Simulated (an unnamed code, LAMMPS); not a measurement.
# A ladder of settings on aqueous K+ and SO4 2-, 1.1 mol of salt per kg of water at 280 K (154 atoms), part 2 of 3

One fixed geometry of aqueous K+ and SO4 2-, 1.1 mol of salt per kg of water at 280 K (154 atoms) is solved on a ladder of settings. A setting counts as converged where the r.m.s. difference of forces stays under 1 % of the r.m.s. force.

unnamed code; Kohn-Sham DFT, PBE+D4, PAW (set soft_2), plane waves.

The cell: 53 O, 1 S, 98 H and 2 K. The network of contacts between molecules at the start is that of the classical potential that made the cell. The concentration wasn't checked against solubility and may exceed it. The density was typed from a rule of thumb and may lie off the real one at this temperature. Sampling is at Γ alone, for a cell whose shortest periodic width is 12 Å.

So far. Step 9 (Cutoff 250 eV): Forces differ from the reference by 151 meV/Å r.m.s., 26 % of their size, far over a tolerance of 1 %; the energy by +723 meV/atom, the pressure by -1.3 GPa and the gap by -0.17 eV. The setting is coarser than the default on purpose. Step 10 (Dispersion D3(BJ)): Forces differ from the reference by 5.8 meV/Å r.m.s., 1.0 % of their size; the pressure by -0.060 GPa.

## (11) Charge +1 (smearing 0.025 eV, spin polarised)

One electron is taken out with the atoms held, which probes the frontier levels; spin is allowed. Besides, the occupations change to fermi-dirac smearing of 0.025 eV.

This step: Kohn-Sham DFT, PBE+D4, PAW (set soft_2), plane waves (unnamed code).

Contents of input.yaml:

```yaml
crystal:
  lattice:
    - [11.52017, 0.0, 0.0]
    - [0.0, 11.52017, 0.0]
    - [0.0, 0.0, 11.52017]
  atoms:
    [... the 154 atom lines of step 3 ...]
total_charge: 1
kpoints:
  mp_grid: { grid: [1, 1, 1] }
hamiltonian:
  xc: pbe
  dispersion: d4
scf:
  occupations: { method: fermi_dirac, width: 0.025 }
  lower_state_search: "off"
output:
  forces: true
  stress: true
  populations: true
  dos:
    method: { smearing: { sigma: 0.1 } }
    de: 0.1
    projected: { site_lists: { H: [H], K: [K], O: [O], S: [S] } }
  eigenvalues: true
  write_density: true
  write_potential: true
  volumetric_format: npy
magnetization:
  spin_polarized: true
```

On the command line:

```console
> dft run input.yaml --threads 4 --pin off --max-ram 8192MiB --backend cpu --events-out ev --progress --plain --runs-dir out
```

Run time: 71 s. Hardware: 4 threads of Arm Neoverse V2, shared host; peak memory 3.1 GiB; 4.6 min of CPU time.

The program notes that spin was on with no starting moments.

Keys that differ from the reference: magnetization.spin_polarized = true, scf.lower_state_search = "off", scf.occupations.method = "fermi_dirac", scf.occupations.width = 0.025 and total_charge = 1.

Forces differ from the reference by 57 meV/Å r.m.s., 9.9 % of their size. It took 71 s and 39 cycles; the reference's time can't be set against it, since the two runs asked for unlike analyses. The charged cell sits on a uniform background, and 6 levels, counted over both spins, are partly filled, with a moment of 0.92 μB; smearing, self-interaction or a start without moments can each leave the charge so.

The run gave:

| Property | Result |
| --- | --- |
| free energy | -35631.7755 eV |
| free energy per atom | -231.3752 eV/atom |
| SCF cycles | 39 |
| pressure | -1.532 GPa |
| r.m.s. force component | 0.5645 eV/Å |
| longest force | 3.262 eV/Å |
| Fermi energy | -2.157 eV |
| levels partly filled by over 2 per cent | 6 |
| total moment | 0.9159 μB |
| absolute moment | 0.9852 μB |
| spilling of the projection | 0.01112 |

Length of the force by element and coordination:

| element | coordination | atoms | mean length of the force (eV/Å) | spread | least | most |
| --- | --- | --- | --- | --- | --- | --- |
| H | all | 98 | 0.908 | 0.335 | 0.249 | 1.61 |
| K | all | 2 | 0.442 | 0.169 | 0.273 | 0.611 |
| K | 5 | 1 | 0.273 | 0 | 0.273 | 0.273 |
| K | 6 | 1 | 0.611 | 0 | 0.611 | 0.611 |
| O | all | 53 | 0.780 | 0.630 | 0.128 | 3.26 |
| O | 1 | 2 | 2.88 | 0.380 | 2.50 | 3.26 |
| O | 2 | 42 | 0.732 | 0.510 | 0.194 | 2.98 |
| O | 3 | 9 | 0.539 | 0.199 | 0.128 | 0.810 |
| S | all | 1 | 1.30 | 0 | 1.30 | 1.30 |

Löwdin charges by element and coordination (they lack the spilled electrons, 0.032 e an atom on average):

| element | coordination | atoms | mean charge (e) | spread | least | most |
| --- | --- | --- | --- | --- | --- | --- |
| H | all | 98 | 0.390 | 0.01 | 0.359 | 0.414 |
| K | all | 2 | 0.847 | 0.0058 | 0.842 | 0.853 |
| K | 5 | 1 | 0.853 | 0 | 0.853 | 0.853 |
| K | 6 | 1 | 0.842 | 0 | 0.842 | 0.842 |
| O | all | 53 | -0.690 | 0.0334 | -0.797 | -0.623 |
| O | 1 | 2 | -0.783 | 0.0134 | -0.797 | -0.770 |
| O | 2 | 42 | -0.684 | 0.0289 | -0.785 | -0.623 |
| O | 3 | 9 | -0.697 | 0.0223 | -0.740 | -0.670 |
| S | all | 1 | 2.56 | 0 | 2.56 | 2.56 |

Magnetic moments by element and coordination:

| element | coordination | atoms | mean moment (μB) | spread | least | most |
| --- | --- | --- | --- | --- | --- | --- |
| H | all | 98 | -1.0e-4 | 1.0e-4 | -7.0e-4 | 0 |
| K | all | 2 | 1.0e-4 | 1.0e-4 | 0 | 2.0e-4 |
| K | 5 | 1 | 0 | 0 | 0 | 0 |
| K | 6 | 1 | 2.0e-4 | 0 | 2.0e-4 | 2.0e-4 |
| O | all | 53 | 0.0064 | 0.0093 | 1.0e-4 | 0.0531 |
| O | 1 | 2 | 0.0056 | 0.0037 | 0.0019 | 0.0093 |
| O | 2 | 42 | 0.0058 | 0.0092 | 1.0e-4 | 0.0531 |
| O | 3 | 9 | 0.0091 | 0.0101 | 4.0e-4 | 0.0355 |
| S | all | 1 | -3.0e-4 | 0 | -3.0e-4 | -3.0e-4 |

Density of states as counts of states in windows of 1 eV (from the Fermi level), total and the larger projections:

| from (eV) | to (eV) | total up | total down | O p | H s | O s |
| --- | --- | --- | --- | --- | --- | --- |
| -18 | -17 | 19.7 | 20.8 | 1.0 | 8.7 | 30.4 |
| -17 | -11 | 0.0 | 0.0 | 0.0 | 0.0 | 0.0 |
| -11 | -10 | 6.0 | 6.0 | 0.2 | 0.0 | 0.0 |
| -10 | -9 | 0.0 | 0.0 | 0.0 | 0.0 | 0.0 |
| -9 | -8 | 1.0 | 1.0 | 0.9 | 0.3 | 0.6 |
| -8 | -7 | 5.5 | 5.4 | 7.2 | 2.9 | 0.3 |
| -7 | -6 | 33.5 | 33.3 | 46.0 | 19.3 | 0.4 |
| -6 | -5 | 12.9 | 13.2 | 18.2 | 6.2 | 0.9 |
| -5 | -4 | 0.6 | 0.6 | 0.9 | 0.2 | 0.1 |
| -4 | -3 | 17.0 | 16.9 | 26.7 | 3.3 | 3.3 |
| -3 | -2 | 23.6 | 23.5 | 39.8 | 2.7 | 3.8 |
| -2 | -1 | 20.3 | 19.8 | 37.2 | 0.7 | 1.6 |
| -1 | 0 | 44.3 | 43.4 | 86.4 | 0.4 | 0.2 |
| 0 | 1 | 0.3 | 1.8 | 2.1 | 0.0 | 0.0 |
| 1 | 4 | 0.0 | 0.0 | 0.0 | 0.0 | 0.0 |
| 4 | 5 | 1.0 | 1.0 | 0.1 | 1.2 | 0.5 |

Between -26 and -18 eV lie 65 more states.

The levels nearest the highest filled one (over half full), pooled over k-points and spins:

| level less the highest filled one (eV) | occupation |
| --- | --- |
| -0.0715 | 0.972 |
| -0.0589 | 0.955 |
| -0.0431 | 0.919 |
| -0.0262 | 0.852 |
| -0.0038 | 0.701 |
| 0 | 0.668 |
| 4.66 | 0 |
| 4.67 | 0 |
| 5.91 | 0 |
| 5.92 | 0 |
| 6.03 | 0 |
| 6.03 | 0 |

Spin density in the ac plane at fractional y = 0.263, with atoms of O and H and K within 0.2 Å of it.

Values in units of 1e-2 e/Å³, 13 rows by 16 columns, each cell a mean:
```
0.0 0.0 0.0 0.0 0.0 0.0 0.0 0.0 0.0 0.0 0.0 0.0 0.0 0.0 0.0 0.1
0.0 0.0 0.0 0.0 0.0 0.0 0.0 0.0 0.0 0.0 0.0 0.0 0.0 0.0 0.0 0.0
0.0 0.0 0.2 0.2 0.0 0.0 0.0 0.0 0.0 0.0 0.0 0.0 0.0 0.0 0.0 0.0
0.0 0.0 0.7 0.6 0.0 0.0 0.0 0.0 0.0 0.0 0.0 0.0 0.0 0.0 0.0 0.0
0.0 0.0 0.0 0.0 0.0 0.0 0.0 0.0 0.0 0.0 0.0 0.0 0.0 0.0 0.0 0.0
0.0 0.0 0.0 0.0 0.0 0.0 0.0 0.1 0.1 0.0 0.0 0.0 0.0 0.0 0.0 0.0
0.0 0.0 0.0 0.3 0.4 0.0 0.0 0.3 0.3 0.0 0.0 0.0 0.0 0.0 0.0 0.0
0.0 0.0 0.0 0.7 1.0 0.0 0.0 0.0 0.0 0.0 0.0 0.0 0.0 0.0 0.0 0.0
0.0 0.0 0.0 0.0 0.0 0.0 0.0 0.0 0.0 0.0 0.1 0.0 0.0 0.0 0.1 0.0
0.0 0.0 0.0 0.0 0.0 0.0 0.0 0.0 0.0 0.0 0.1 0.0 0.0 0.0 0.1 0.0
0.0 0.0 0.0 0.0 0.1 0.0 0.0 0.0 0.0 0.0 0.0 0.0 0.0 0.0 0.0 0.0
0.5 0.1 0.0 0.0 0.0 0.0 0.0 0.0 0.0 0.0 0.0 0.0 0.0 0.0 0.0 0.7
0.7 0.1 0.0 0.0 0.0 0.0 0.0 0.0 0.0 0.0 0.0 0.0 0.0 0.0 0.1 1.0
```
Columns run along a (11.5 Å), rows up along c (11.5 Å). Atoms in or near the plane, at fractional coordinates: O at (0.65, 0.96), O at (0.58, 0.73), O at (0.89, 0.30), H at (0.27, 0.73), O at (0.65, 0.31), H at (0.73, 0.27), H at (0.30, 0.36), K at (0.03, 0.55).

Valence density in the ac plane at fractional y = 0.263, with atoms of O and H and K within 0.2 Å of it. It is the smooth field of the valence electrons, not physical close to the nuclei.

Ten steps, logarithmic in the rise over the least value, from '_' (0.0 e/Å³) to '@' (6.1 e/Å³), each cell a mean:
```
____________________..............::==##@@@@##++--..________....
____________________..............::==##@@@@##++--..____________
________________________......____..::==++++==--..______________
__________________________________..::::::::..__________________
______..::----::::..____________::--++==--::____________________
______::==******++==..________..==##%%%%**--....________________
____..::++##%%##**++::________::==%%@@@@##==::::::::::..________
......::==****++==::..________..--**####++--====++++==--..______
====--::::::::::..______________::------::::--==++**++--::....--
%%%%##==::..__________________..::--::..____..--==++==--....--**
@@@@%%**::______........__..::--====--..______....::::..__..==##
%%%%##++::....::--====::....--==++++--..__________________..==**
++++==::....--**##**++--....::==++++==::____________________..--
......____::==##%%##++--..__..::--====::....__________________..
__________..--++####++--..______..::::--====--..____..::----::..
..__________..::==**==::__________..--**%%%%**==::..--**####++--
..____________..::----..__________..==##@@@@%%**==::++%%@@@@##==
..__________..--==++++--..________..--**%%%%##**==::==##%%%%**--
____________::++##%%##==::__________..--====----::..::==****==::
____________::++##%%##==::______________....__________..----::..
....________..--==++==::..______________________________....::::
--..__________..........______........__________________..::----
--::..__________________________......::----::..________..::--==
::..__________________......____....--++####++--..________..::::
```
Columns run along a (11.5 Å), rows up along c (11.5 Å). Atoms in or near the plane, at fractional coordinates: O at (0.65, 0.96), O at (0.58, 0.73), O at (0.89, 0.30), H at (0.27, 0.73), O at (0.65, 0.31), H at (0.73, 0.27), H at (0.30, 0.36), K at (0.03, 0.55).

## (12) Another try, on a changed input

A doubtful change is made on purpose, to see how the program answers.

input.yaml, the sections that differ from step 11:

```yaml
scf:
  occupations: { method: gaussian, width: 0.05 }
  max_iter: 50
output:
  forces: true
basis:
  ecutwfc: "40 Ry/bohr"
# crystal, kpoints, hamiltonian: as in step 11
# total_charge: removed
# magnetization: removed
```

Wall time 0.02 s (4 threads); peak memory 0.022 GiB.

The run ended with an error.

The program's message: “Error: YAML parse error: error: line 172 column 12: unknown unit factor `Ry/bohr`”

The fault in the input: a cutoff in the wrong unit (basis.ecutwfc = "40 Ry/bohr"). The fix is to take out basis.ecutwfc.

Runs without a result: functional BLYP+D4 (cut at the time limit).

## (13) What each setting buys

Each row is set against the plane-wave reference (Kohn-Sham DFT, PBE+D4, PAW (set soft_2), plane waves; r.m.s. force component 0.578 eV/Å). Energies are set beside the reference only for runs with its functional, potentials and electron count. The program adds a Pulay correction for the finite basis to its stress, so pressure follows the cutoff otherwise than in a code without one. Times are for 4 threads of Arm Neoverse V2, shared host. The reference's time includes ELF and grids, which some other runs skip.

| run | Δ force, r.m.s. (meV/Å) | share of r.m.s. force (%) | Δ energy (meV/atom) | Δ pressure (GPa) | Δ gap (eV) | cycles | time | host memory (GiB) |
| --- | --- | --- | --- | --- | --- | --- | --- | --- |
| reference | - | - | - | - | - | 9 | 24 s | 1.9 |
| functional revPBE+D4 ‡ | 56.6 | 9.78 | - | 0.152 | 0.234 | 9 | 23 s | 1.9 |
| support functions low | 12.4 | 2.15 | -5.92 | -0.0771 | 1.0e-4 | 11 | 2.3 min | 3.6 |
| cutoff 500 eV | 5.79 | 1.00 | -3.91 | -0.0319 | 0.0011 | 9 | 29 s | 2.4 |
| support functions medium | 12.4 | 2.14 | -5.92 | -0.0769 | 2.0e-4 | 12 | 2.5 min | 3.7 |
| cutoff 250 eV | 151 | 26.1 | 723 | -1.25 | -0.170 | 9 | 15 s | 1.0 |
| dispersion D3(BJ) | 5.78 | 1.00 | - | -0.0597 | 0 | 9 | 21 s | 1.9 |
| charge +1 (smearing 0.025 eV, spin polarised) | 57.0 | 9.86 | - | - | - | 39 | 71 s | 3.1 |

‡ The program warns that the dispersion model switches parameters near this geometry, so part of these differences may be an artefact.

## (14) The reference in detail

With the settings judged, the reference run is read for its physics.

Length of the force by element:

| element | coordination | atoms | mean length of the force (eV/Å) | spread | least | most |
| --- | --- | --- | --- | --- | --- | --- |
| H | all | 98 | 0.939 | 0.332 | 0.273 | 1.61 |
| K | all | 2 | 0.483 | 0.164 | 0.318 | 0.647 |
| O | all | 53 | 0.795 | 0.635 | 0.0771 | 3.27 |
| S | all | 1 | 1.36 | 0 | 1.36 | 1.36 |

Löwdin charges by element (they lack the spilled electrons, 0.032 e an atom on average):

| element | coordination | atoms | mean charge (e) | spread | least | most |
| --- | --- | --- | --- | --- | --- | --- |
| H | all | 98 | 0.388 | 0.0102 | 0.357 | 0.413 |
| K | all | 2 | 0.844 | 0.0058 | 0.838 | 0.850 |
| O | all | 53 | -0.704 | 0.0347 | -0.810 | -0.625 |
| S | all | 1 | 2.56 | 0 | 2.56 | 2.56 |

Density of states as counts of states in windows of 1 eV (from the Fermi level), total and the larger projections:

| from (eV) | to (eV) | total | O p | H s | O s |
| --- | --- | --- | --- | --- | --- |
| -18 | -14 | 0.0 | 0.0 | 0.0 | 0.0 |
| -14 | -13 | 4.5 | 0.0 | 0.0 | 0.0 |
| -13 | -12 | 7.5 | 0.1 | 0.0 | 0.0 |
| -12 | -11 | 2.0 | 0.9 | 0.3 | 0.6 |
| -11 | -10 | 1.7 | 1.1 | 0.5 | 0.0 |
| -10 | -9 | 46.5 | 31.7 | 13.4 | 0.4 |
| -9 | -8 | 48.2 | 33.4 | 13.1 | 0.7 |
| -8 | -7 | 7.5 | 5.2 | 1.6 | 0.4 |
| -7 | -6 | 19.8 | 15.5 | 2.1 | 2.0 |
| -6 | -5 | 41.4 | 34.2 | 3.0 | 3.5 |
| -5 | -4 | 40.4 | 35.4 | 1.5 | 2.8 |
| -4 | -3 | 64.7 | 62.9 | 0.4 | 0.6 |
| -3 | -2 | 44.2 | 43.5 | 0.2 | 0.1 |
| -2 | -1 | 1.4 | 1.4 | 0.0 | 0.0 |
| -1 | 1 | 0.0 | 0.0 | 0.0 | 0.0 |
| 1 | 2 | 0.8 | 0.0 | 0.5 | 0.2 |
| 2 | 3 | 1.2 | 0.0 | 0.7 | 0.3 |
| 3 | 4 | 11.4 | 1.1 | 6.5 | 1.9 |
| 4 | 5 | 18.1 | 1.7 | 9.8 | 2.5 |

Between -26 and -18 eV lie 104 more states.

The levels nearest the highest filled one (over half full), pooled over k-points and spins:

| level less the highest filled one (eV) | occupation |
| --- | --- |
| -0.568 | 2 |
| -0.546 | 2 |
| -0.512 | 2 |
| -0.406 | 2 |
| -0.146 | 2 |
| 0 | 2 |
| 3.99 | 0 |
| 5.28 | 0 |
| 5.34 | 0 |
| 5.45 | 0 |
| 5.57 | 0 |
| 5.69 | 0 |

Valence density in the ac plane at fractional y = 0.263, with atoms of O and H and K within 0.2 Å of it. It is the smooth field of the valence electrons, not physical close to the nuclei.

Ten steps, logarithmic in the rise over the least value, from '0' (0.0 e/Å³) to '9' (6.1 e/Å³), each cell a mean:
```
00000000001111111247997531000011
00000000001111111247997531000000
00000000000011100124554310000000
00000000000000000122221000000000
00012332210000002354320000000000
00024666541000014788631100000000
00125787652000024899742222210000
11124665421000013677534455431000
44322222100000002333223456532113
88742100000000012321001345431136
99862000111101234431000112210147
88752112344211345532000000000146
55421136765311245542000000000013
11100247875310123442110000000001
00000135775310001223443100123321
10000012465200000136886421367753
10000001233100000147998642589974
10000013455310000136887642478863
00000025787420000013443321246642
00000025787420000000110000013321
11000013454210000000000000001122
32000001111100011110000000001233
32100000000000001112332100001234
21000000000111001135775310000122
```
Columns run along a (11.5 Å), rows up along c (11.5 Å). Atoms in or near the plane, at fractional coordinates: O at (0.65, 0.96), O at (0.58, 0.73), O at (0.89, 0.30), H at (0.27, 0.73), O at (0.65, 0.31), H at (0.73, 0.27), H at (0.30, 0.36), K at (0.03, 0.55).

Electrostatic potential energy in the ac plane at fractional y = 0.263, with atoms of O and H and K within 0.2 Å of it. With pseudopotentials it is smooth inside the atoms' cores, unlike the true potential.

Values in eV, 13 rows by 16 columns, each cell a mean:
```
  6   6   5   5   4   2   2   3   3  -8 -35 -17   1   5   5   5
  6   6   5   5   4   4   4   4   3   3  -1   1   3   5   5   6
  6   6   4   1   0   3   4   4   0  -9   1   4   4   4   5   5
  4   5  -7 -21 -20   1   4   5 -10 -35  -7  -1   2   5   5   4
 -6  -1   3   2   3   3   4   5   3  -1   2  -6  -5   2   4   0
-35 -22   1   4   3   2   4   4   0   1   4   5   5   5   3 -16
-23 -11   3   3  -7  -6   4   4  -2   1   4   5   6   5   3  -7
  2   3   5  -3 -26  -3   4   4  -5  -3   4   5   5   5   4   3
  4   5   5   3 -13  -7   4   4   4  -3 -25  -7   3  -3 -22  -2
  5   5   5   3  -5   1   5   5   5   0 -19 -23  -6  -6 -30  -4
  5   5   5   3 -21  -7   4   5   5   5   4   3   3   2 -11   1
  6   5   5   5   4   3   4   5   4   4   5   5   4   4   5   5
  6   6   5   5   4   2   2   3   2   2  -6   2   4   5   5   6
```
Columns run along a (11.5 Å; values clipped at the 3rd and 97th percentile), rows up along c (11.5 Å). Atoms in or near the plane, at fractional coordinates: O at (0.65, 0.96), O at (0.58, 0.73), O at (0.89, 0.30), H at (0.27, 0.73), O at (0.65, 0.31), H at (0.73, 0.27), H at (0.30, 0.36), K at (0.03, 0.55).

Mean Löwdin charges: H +0.39, K +0.84, O -0.70, S +2.56 e (they miss 1.1 % of the electrons, so they add up to more than the cell's charge). The largest share in the top eV of filled states is O p (99 % of the projected weight), and in the lowest eV of empty states H s (62 % of the projected weight).

(Part 2 of 3 ends here.)

[Logs are printed without paths, hosts, clocks, repeated set-up lines and the standing remarks that a program may print on its own settings, such as how far it seeks lower states.]

[Hosts, paths, dates, database ids (printed as entryN), source tags and the programs' standing remarks are cut or masked in the printed files.]
